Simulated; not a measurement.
## ZnIn (built on the sites of a database entry of YZn): from the cell to its phonons

Wanted: phonon frequencies of ZnIn (built on the sites of a database entry of YZn) and what follows from them.

Main program and level: unnamed code; DFT PBE, scalar-relativistic, plane waves, norm-conserving pseudopotentials.

The structure was built from a prototype and need not be the compound's stable phase.

## Step 1: The starting structure

It takes space group Fm-3m (No. 225, cubic). Conventional cell: a = 5.027 Å, b = 5.027 Å, c = 5.027 Å, α = 90.00°, β = 90.00°, γ = 90.00°. Nearest to In lie 6 Zn at 2.51 Å. Zn has 6 In at 2.51 Å nearest. Farther neighbours are not listed.

## Step 2: Rough relaxation

A rough relaxation comes first, because large forces or stress need no tight tolerances yet.

The input, input.yaml:

```yaml
crystal:
  lattice:
    - [0.0, 2.51326, 2.51326]
    - [2.51326, 0.0, 2.51326]
    - [2.51326, 2.51326, 0.0]
  atoms:
    - { symbol: In, position: [0.0, 0.0, 0.0] }
    - { symbol: Zn, position: [0.5, 0.5, 0.5] }
kpoints:
  mp_grid: { grid: [8, 8, 8] }
hamiltonian:
  xc: pbe
  pseudopotentials: { kind: nc }
scf:
  occupations: { method: gaussian, width: 0.1 }
output:
  forces: true
  stress: true
  eigenvalues: true
relax:
  adjacent_minimum: "off"
  f_tol: 0.05
  max_steps: 80
  cell: { stress_tol: 0.5 }
```

The run is started by

```console
> dft run input.yaml --threads 4 --pin off --max-ram 7168MiB --backend cpu --events-out ev --progress --plain --runs-dir out
```

Numbers of over 12 decimals in the logs are rounded to 6 here.

The program printed:

```text
The last accepted step is kept in <dir> (removed where the run ends without a failure and the disk answers)
Engine: dft, aarch64-unknown-linux-gnu
Pseudopotentials: kind: nc
Pseudopotential: In, nc, valence charge 13, recommended cutoff 952.398519 eV (normal), In.nc.paw
Pseudopotential: Zn, nc, valence charge 20, recommended cutoff 1142.878222 eV (normal), Zn.nc.paw
Functional definition: PBE
[...]
--- Relaxed structure (6 steps of the walk, 6 accepted, 2 SCFs on fresh bases) ---
  F+E_penalty+E_count = -7494.86335975 eV   max|allowed force component| = 4.065e-28 eV/Å   (the final SCF, on the basis selected at the relaxed cell)
  cell:  # Å, volume = 46.4774 Å³
    - [0, 2.853670, 2.853670]
    - [2.853670, 0, 2.853670]
    - [2.853670, 2.853670, 0]
  atoms:
    - { symbol: In, position: [0, 0, 0] }
    - { symbol: Zn, position: [0.500000, 0.500000, 0.5] }
[key lines of the parts left out:]
SCF converged after 4 iterations
Free energy (F): -7494.863360 eV
Fermi energy:    10.339703 eV
P = ⅓ Tr σ = 0.3170 GPa (3.170 kbar)
```

Wall time 20 s (4 threads of Arm Neoverse N1, shared host); peak memory 0.44 GiB.

Relaxation path:

| step | energy less that of the first step (eV) | largest force component (eV/Å) | pressure (GPa) | volume (Å³) |
| --- | --- | --- | --- | --- |
| 1 | 0.0000 | 0.0000 | 42.32 | 31.75 |
| 2 | -0.8790 | 0.0000 | 18.08 | 36.62 |
| 3 | -1.1927 | 0.0000 | 4.01 | 41.34 |
| 4 | -1.2120 | 0.0000 | -0.06 | 42.91 |
| 5* | -1.2876 | 0.0000 | 4.24 | 42.91 |
| 6 | -1.3213 | 0.0000 | 2.11 | 44.64 |
| 7 | -1.3344 | 0.0000 | 0.26 | 46.48 |
| 8* | -1.3349 | 0.0000 | 0.32 | 46.48 |

Relaxation steps marked * repeat the geometry before them on a plane-wave basis chosen anew for their cell, so energy and pressure can jump there.

The run keeps the 48 symmetry operations that it works with, so distortions that break them were not tested.

| cell as run | before | after | change |
| --- | --- | --- | --- |
| a (Å) | 3.554 | 4.036 | +13.5 % |
| b (Å) | 3.554 | 4.036 | +13.5 % |
| c (Å) | 3.554 | 4.036 | +13.5 % |
| volume (Å³/atom) | 15.87 | 23.24 | +46.4 % |

Final coordinates:

```
In Zn
1.0
     0.00000    2.85367    2.85367
     2.85367    0.00000    2.85367
     2.85367    2.85367    0.00000
In Zn
1 1
Direct
  0.00000 0.00000 0.00000
  0.50000 0.50000 0.50000
```

Numbers from this step:

* pressure: 0.3170 GPa
* volume per atom: 23.24 Å³
* gap on the k-mesh: 0 eV

In this step the volume went from 15.87 to 23.24 Å³/atom.

## Step 3: Bringing the structure to rest

Harmonic phonons are second derivatives at a point where the forces vanish, and they are wanted at zero stress, so atoms and cell are relaxed first.

The input, input.yaml:

```yaml
crystal:
  lattice:
    - [0.0, 2.8536703925, 2.8536703925]
    - [2.8536703925, 0.0, 2.8536703925]
    - [2.8536703925, 2.8536703925, 0.0]
  atoms:
    - { symbol: In, position: [0.0, 0.0, 0.0] }
    - { symbol: Zn, position: [0.5, 0.5, 0.5] }
kpoints:
  mp_grid: { grid: [12, 12, 12] }
hamiltonian:
  xc: pbe
  pseudopotentials: { kind: nc }
scf:
  occupations: { method: gaussian, width: 0.1 }
output:
  forces: true
  stress: true
  eigenvalues: true
  write_density: true
  write_potential: true
  elf: true
  volumetric_format: npy
relax:
  adjacent_minimum: "off"
  f_tol: 0.005
  max_steps: 80
  cell: { stress_tol: 0.05 }
```

The program printed:

```text
[...]
Crystal: 2 atoms, lattice volume = 46.477 Å³
Basis set: ecut = 1142.878222 eV, 4015 PW (Γ), exchange–correlation on 90×90×90 points (8 copies of the dense FFT grid, shifted against one another)
Bands: 21, of which v1, the nominal top of the filled ones, is band 17 counted from 1 (16 counted from 0)
Symmetry: 48 space group operations
[...]
k-points: 72 of 1728
[...]
SCF iter   1: F=—  HF=-7494.937632 eV  |F-HF|=—  |Δ(HF+E_count)|=         —  Δρ=2.07e-2  dr2=2.38e-1  ethr=3.10e-3  ⟨swp⟩=5.7  Hψ=6690  notcnv=0
[...]
SCF iter   7: F=-7494.857624 eV  HF=-7494.857624 eV  |F-HF|=1.16e-10  |Δ(HF+E_count)|=   3.59e-8  Δρ=3.04e-6  dr2=9.23e-10  ethr=2.75e-10  ⟨swp⟩=8.3  Hψ=11720  notcnv=0
SCF 1 converged in 7 iterations: F = -7494.857624 eV  dr2 = 9.23e-10
relax step   1: F+E_penalty+E_count = -7494.85762421 eV  Δ(F+E_penalty+E_count) = +0.000e0 eV  max|allowed force component| = 2.186e-28 eV/Å  Δτ_max = 0.0000 Å  P = +0.562 GPa  Ω = 46.477 Å³  (7 SCF iters, dr2 threshold 1.00e-7 eV, accepted)
Crystal: 2 atoms, lattice volume = 47.170 Å³
Basis set: ecut = 1142.878222 eV, 4111 PW (Γ), exchange–correlation on 90×90×90 points (8 copies of the dense FFT grid, shifted against one another)
[...]
SCF iter   5: F=-7494.858729 eV  HF=-7494.858729 eV  |F-HF|=4.60e-9  |Δ(HF+E_count)|=   3.79e-9  Δρ=5.70e-6  dr2=1.34e-8  ethr=2.73e-10  ⟨swp⟩=13.9  Hψ=12797  notcnv=0
SCF 2 converged in 5 iterations: F = -7494.858729 eV  dr2 = 1.34e-8
relax step   2: F+E_penalty+E_count = -7494.85872897 eV  Δ(F+E_penalty+E_count) = -1.105e-3 eV  max|allowed force component| = 8.467e-29 eV/Å  Δτ_max = 0.0000 Å  P = -0.034 GPa  Ω = 47.170 Å³  energy of the carried Pulay correction = -1.730e-5 eV  (5 SCF iters, dr2 threshold 2.00e-7 eV, accepted)
[...]
SCF iter   5: F=-7494.858752 eV  HF=-7494.858752 eV  |F-HF|=3.64e-12  |Δ(HF+E_count)|=  1.15e-10  Δρ=3.17e-7  dr2=1.37e-11  ethr=1.00e-12  ⟨swp⟩=8.9  Hψ=10745  notcnv=0
SCF 3 converged in 5 iterations: F = -7494.858752 eV  dr2 = 1.37e-11
relax step   3: F+E_penalty+E_count = -7494.85875154 eV  Δ(F+E_penalty+E_count) = -2.257e-5 eV  max|allowed force component| = 5.246e-29 eV/Å  Δτ_max = 0.0000 Å  P = -0.030 GPa  Ω = 47.170 Å³  stress off target by 3.04e-2 GPa  SCF on the basis re-selected at this cell (its energy is not comparable with the rows above)  (5 SCF iters)
[...]
SCF converged after 5 iterations
Free energy (F): -7494.858752 eV
[...]
Internal energy: -7494.855313 eV  (E = F + TS)
E sigma→0 (E₀):  -7494.857032 eV
Entropy (-TS):   -0.003439 eV (-1.719 meV/atom)
Fermi energy:    10.065932 eV
[...]
--- Stress (GPa, compression-positive) ---
       -0.030363       0.000000       0.000000
        0.000000      -0.030363       0.000000
        0.000000       0.000000      -0.030363
  P = ⅓ Tr σ = -0.0304 GPa (-0.304 kbar)
--- Band table (eV; the first three rows and the last of 72) ---
  k-point 0: bands = [... 13 lower, 2.9476, 2.9476, 13.5430, 13.5430, 13.5430, 15.5242, 18.5957, 18.5957]
  k-point 1: bands = [... 13 lower, 2.9411, 2.9411, 12.5220, 13.5327, 13.5327, 16.1255, 17.9640, 18.6966]
  k-point 2: bands = [... 13 lower, 2.9419, 2.9419, 10.8397, 13.5255, 13.5255, 16.2586, 17.7097, 17.7097]
  k-point 71: bands = [... 13 lower, 2.9980, 6.4067, 7.0504, 8.2248, 8.2248, 16.2662, 16.4879, 18.7791]
--- Relaxed structure (2 steps of the walk, 2 accepted, 1 SCFs on fresh bases) ---
[...]
cell:  # Å, volume = 47.1705 Å³
    - [0, 2.867786, 2.867786]
    - [2.867786, 0, 2.867786]
    - [2.867786, 2.867786, 0]
  atoms:
    - { symbol: In, position: [0, 0, 0] }
    - { symbol: Zn, position: [0.5, 0.5, 0.5] }
```

Wall time 25 s (4 threads); peak memory 0.57 GiB; 95 s of CPU time.

Step by step:

| step | energy less that of the first step (eV) | largest force component (eV/Å) | pressure (GPa) | volume (Å³) |
| --- | --- | --- | --- | --- |
| 1 | 0.0000 | 0.0000 | 0.56 | 46.48 |
| 2 | -0.0011 | 0.0000 | -0.03 | 47.17 |
| 3* | -0.0011 | 0.0000 | -0.03 | 47.17 |

Relaxation steps marked * repeat the geometry before them on a plane-wave basis chosen anew for their cell, so energy and pressure can jump there.

Forces are held to the 48 operations that the run works with; a distortion that breaks them can't arise in this run.

| conventional cell, symmetrised | before | after | change |
| --- | --- | --- | --- |
| a (Å) | 5.707 | 5.736 | +0.5 % |
| b (Å) | 5.707 | 5.736 | +0.5 % |
| c (Å) | 5.707 | 5.736 | +0.5 % |
| volume (Å³/atom) | 23.24 | 23.59 | +1.5 % |

The relaxed structure:

```cif
data_structure
_symmetry_space_group_name_H-M 'P 1'
_symmetry_Int_Tables_number 1
_cell_length_a 4.0557
_cell_length_b 4.0557
_cell_length_c 4.0557
_cell_angle_alpha 60.000
_cell_angle_beta 60.000
_cell_angle_gamma 60.000
_cell_volume 47.17
loop_
_atom_site_label
_atom_site_type_symbol
_atom_site_fract_x
_atom_site_fract_y
_atom_site_fract_z
_atom_site_occupancy
In1 In 0.00000 0.00000 0.00000 1
Zn2 Zn 0.50000 0.50000 0.50000 1
```

This step gave:

```yaml
pressure: -0.03036 GPa
volume_per_atom: 23.59 Å³
```

ELF in the ac plane of the cell as run, not the conventional one, at fractional y = 0.500, with atoms of Zn within 0.2 Å of it. It is the smooth field of the valence electrons, not physical close to the nuclei.

Ten even steps from '0' (0.18) to '9' (0.68), each cell a mean:
```
00111110000000
01111111000000
11110001110000
11100000011000
11102785001100
01103999600100
00101873950110
00110497980011
00111048970011
00011101320011
10001110000111
00000111111111
00000000111110
00010000011100
```
Columns run along a (4.1 Å), rows up along c (4.1 Å). Atoms in or near the plane, at fractional coordinates: Zn at (0.50, 0.50).

Valence density in the ac plane of the cell as run, not the conventional one, at fractional y = 0.500, with atoms of Zn within 0.2 Å of it. It is the smooth field of the valence electrons, not physical close to the nuclei.

Values in e/Å³, 14 rows by 14 columns, each cell a mean:
```
 0  0  0  0  0  0  0  0  0  0  0  0  0  0
 0  0  0  0  0  0  0  0  0  0  0  0  0  0
 0  0  0  0  0  0  0  0  0  0  0  0  0  0
 0  0  0  0  1  1  1  0  0  0  0  0  0  0
 0  0  0  0  2  6  9  5  1  0  0  0  0  0
 0  0  0  0  2 13 25 21  6  1  0  0  0  0
 0  0  0  0  1 10 26 24 21  5  0  0  0  0
 0  0  0  0  1  3 19 26 25  9  1  0  0  0
 0  0  0  0  0  0  3 10 13  6  1  0  0  0
 0  0  0  0  0  0  1  1  2  2  1  0  0  0
 0  0  0  0  0  0  0  0  0  0  0  0  0  0
 0  0  0  0  0  0  0  0  0  0  0  0  0  0
 0  0  0  0  0  0  0  0  0  0  0  0  0  0
 0  0  0  0  0  0  0  0  0  0  0  0  0  0
```
Columns run along a (4.1 Å), rows up along c (4.1 Å). Atoms in or near the plane, at fractional coordinates: Zn at (0.50, 0.50).

Electrostatic potential energy in the ac plane of the cell as run, not the conventional one, at fractional y = 0.500, with atoms of Zn within 0.2 Å of it. With pseudopotentials it is smooth inside the atoms' cores, unlike the true potential.

Ten even steps from '_' (-84 eV) to '@' (13 eV), each cell a mean:
```
@@@@@@@@@@@@@@@@@@@@@@@@@@@@
@@@@@@@@@@@@@@@@@@@@@@@@@@@@
@@@@@@@@@@@@@@@@@@@@@@@@@@@@
@@@@@@@@%%%%%%%%@@@@@@@@@@@@
@@@@@@@@##++==**%%@@@@@@@@@@
@@@@@@@@##--__..++%%@@@@@@@@
@@@@@@@@##==____..**%%@@@@@@
@@@@@@@@%%**..____==%%@@@@@@
@@@@@@@@@@%%**==--++%%@@@@@@
@@@@@@@@@@@@%%######%%@@@@@@
@@@@@@@@@@@@@@@@@@@@@@@@@@@@
@@@@@@@@@@@@@@@@@@@@@@@@@@@@
@@@@@@@@@@@@@@@@@@@@@@@@@@@@
@@@@@@@@@@@@@@@@@@@@@@@@@@@@
```
Columns run along a (4.1 Å; values clipped at the 3rd and 97th percentile), rows up along c (4.1 Å). Atoms in or near the plane, at fractional coordinates: Zn at (0.50, 0.50).

In this step the volume went from 23.24 to 23.59 Å³/atom.

## Step 4: Tight relaxation

Phonons need a cell at rest on their own settings, so the relaxation is repeated with tight tolerances on forces and stress on the k mesh and occupations of the first response run.

The input, input.yaml:

```yaml
crystal:
  lattice:
    - [0.0, 2.867786371, 2.867786371]
    - [2.867786371, 0.0, 2.867786371]
    - [2.867786371, 2.867786371, 0.0]
  atoms:
    - { symbol: In, position: [0.0, 0.0, 0.0] }
    - { symbol: Zn, position: [0.5, 0.5, 0.5] }
kpoints:
  mp_grid: { grid: [12, 12, 12] }
hamiltonian:
  xc: pbe
  pseudopotentials: { kind: nc }
scf:
  occupations: { method: methfessel_paxton, width: 0.2 }
output:
  forces: true
  stress: true
  eigenvalues: true
relax:
  adjacent_minimum: "off"
  f_tol: 0.001
  max_steps: 60
  cell: { stress_tol: 0.01 }
```

The program printed:

```text
[...]
Crystal: 2 atoms, lattice volume = 47.170 Å³
Basis set: ecut = 1142.878222 eV, 4111 PW (Γ), exchange–correlation on 90×90×90 points (8 copies of the dense FFT grid, shifted against one another)
Bands: 21, of which v1, the nominal top of the filled ones, is band 17 counted from 1 (16 counted from 0)
Symmetry: 48 space group operations
[...]
k-points: 72 of 1728
[...]
k-point 71: bands = [... 13 lower, 3.0059, 6.4154, 7.0584, 8.2315, 8.2315, 16.2784, 16.4996, 18.7895]
--- Relaxed structure (2 steps of the walk, 2 accepted, 1 SCFs on fresh bases) ---
[...]
cell:  # Å, volume = 47.1424 Å³
    - [0, 2.867217, 2.867217]
    - [2.867217, 0, 2.867217]
    - [2.867217, 2.867217, 0.0]
  atoms:
    - { symbol: In, position: [0, 0, 0] }
    - { symbol: Zn, position: [0.5, 0.5, 0.5] }
[key lines of the parts left out:]
SCF converged after 7 iterations
Free energy (F): -7494.856123 eV
Fermi energy:    10.075767 eV
P = ⅓ Tr σ = 0.0002 GPa (0.002 kbar)
```

It took 22 s on 4 threads; peak memory 0.55 GiB; 82 s of CPU time.

Little changed from the start: no atom moved by 0.005 Å and no cell edge by 0.1 %.

This step gave:

```yaml
pressure: 2.40e-4 GPa
volume_per_atom: 23.57 Å³
```

The forces vanish by symmetry and the pressure is 0.000 GPa, within the tolerances set. The cell now holds 23.57 Å³/atom.

## Step 5: Linear response at the zone centre

The zone centre comes first: it holds the modes that light can see, as far as symmetry allows. No field response is asked, since the mesh shows no gap.

input.yaml, the sections that differ from step 4:

```yaml
crystal:
  lattice:
    - [0.0, 2.8672173707, 2.8672173707]
    - [2.8672173707, 0.0, 2.8672173707]
    - [2.8672173707, 2.8672173707, 0.0]
  atoms:
    - { symbol: In, position: [0.0, 0.0, 0.0] }
    - { symbol: Zn, position: [0.5, 0.5, 0.5] }
output:
  eigenvalues: true
phonons:
  method: dfpt
# kpoints, hamiltonian, scf: as in step 4
# relax: removed
```

The program printed:

```text
[...]
Crystal: 2 atoms, lattice volume = 47.142 Å³
Basis set: ecut = 1142.878222 eV, 4111 PW (Γ), exchange–correlation on 90×90×90 points (8 copies of the dense FFT grid, shifted against one another)
Bands: 21, of which v1, the nominal top of the filled ones, is band 17 counted from 1 (16 counted from 0)
Symmetry: 48 space group operations
k-points: 163 of 1728 (irreducible under 8 space group operations, time reversal used)
[...]
SCF iter   1: F=—  HF=-7494.933498 eV  |F-HF|=—  |Δ(HF+E_count)|=         —  Δρ=2.01e-2  dr2=2.31e-1  ethr=3.10e-3  ⟨swp⟩=5.2  Hψ=14874  notcnv=0
[...]
SCF iter  11: F=-7494.856123 eV  HF=-7494.856123 eV  |F-HF|=2.73e-12  |Δ(HF+E_count)|=  6.37e-12  S|Δr|=    0.00e0  Δρ=3.71e-8  dr2=4.63e-13  ethr=1.00e-12  ⟨swp⟩=11.6  Hψ=22119  notcnv=0
SCF 1 converged in 11 iterations: F = -7494.856123 eV  dr2 = 4.63e-13
DFPT response loops at Γ: preconditioner auto → Kerker (q_TF=auto, 2.571 Å⁻¹) (partly filled bands, converged f_vac=0.000); β = 1.00, the filter's whole step (`scf.mixing.beta` (0.50) is not read by the response loops under this deck's `scf.mixing.preconditioner`; to damp them name `kerker` or `kerker_dos`, under which they read `scf.mixing.beta`, and type it under 1.00, their step now; both keys bind the ground state too); Broyden in place of MSR1
SCF converged after 11 iterations
[...]
Free energy (F): -7494.856123 eV
[...]
Internal energy: -7494.858027 eV  (E = F + TS)
E sigma→0 (E₀):  -7494.856599 eV
Entropy (-TS):   0.001904 eV (0.952 meV/atom)
Fermi energy:    10.075767 eV
[...]
--- Band table (eV; the first three rows and the last of 163) ---
  k-point 0: bands = [... 13 lower, 2.9555, 2.9555, 13.5528, 13.5528, 13.5528, 15.5397, 18.6064, 18.6064]
  k-point 1: bands = [... 13 lower, 2.9490, 2.9490, 12.5321, 13.5425, 13.5425, 16.1403, 17.9738, 18.7081]
  k-point 2: bands = [... 13 lower, 2.9497, 2.9497, 10.8492, 13.5354, 13.5354, 16.2712, 17.7210, 17.7210]
  k-point 162: bands = [... 13 lower, 3.0059, 6.4154, 7.0584, 8.2315, 8.2315, 16.2784, 16.4996, 18.7895]
--- Phonons (Γ-DFPT): 2 representative perturbations + reference, on 163 of 1728 k-points (Σ response iterations 7) ---
  k mesh reduced under 8 symmetry operations, with k and −k counted as one. Each operation leaves every solved perturbation unchanged. A smaller set is not used because it would not reduce the number of displacements times k-points to solve
  ASR residual: 1.137e-5 → 0.000e0 eV/Å²; symmetrization residual: 4.654e-6 eV/Å²
  ASR residual per site (eV/Å²): 1.14e-5 6.37e-6
  Γ frequencies (cm⁻¹): 0.00 0.00 0.00 123.58 123.58 123.58
  non-analytic LO–TO correction: not included (Born effective charges unavailable; polar crystals: no LO–TO splitting at Γ)
```

Elapsed: 87 s, on 4 threads; peak memory 2 GiB.

This step gave:

- sum-rule residual before enforcement: 1.14e-5 eV/Å²
- point group: m-3m
- highest optical mode at the zone centre (no LO-TO term): 123.6 cm⁻¹
- lowest optical zone-centre mode: 123.6 cm⁻¹

Patterns of degenerate modes are one choice out of their space. The modes at Γ (shares of kinetic energy by element, %):

| mode | frequency (cm⁻¹) | symmetry | In % | Zn % |
| --- | --- | --- | --- | --- |
| 1 | 0.0 | acoustic | 64 | 36 |
| 2 | 0.0 | acoustic | 64 | 36 |
| 3 | 0.0 | acoustic | 64 | 36 |
| 4 | 123.6 | T1u | 36 | 64 |
| 5 | 123.6 | T1u | 36 | 64 |
| 6 | 123.6 | T1u | 36 | 64 |

Displacements in mode 5 (123.6 cm⁻¹), the largest set to 1:
```
In1  0.00  0.00 -0.57
Zn2  0.00  0.00  1.00
```

Before it was imposed, the acoustic sum rule was missed by 1.1e-5 eV/Å². Small misses are needed for a sound result but don't prove that mesh and cutoff are converged. The lowest optical mode is real, 124 cm⁻¹.

[end of part 1 of 2]

[Logs are printed without paths, hosts, clocks, repeated set-up lines and the standing remarks that a program may print on its own settings, such as how far it seeks lower states.]

[Hosts, paths, dates, database ids (printed as entryN), source tags and the programs' standing remarks are cut or masked in the printed files.]
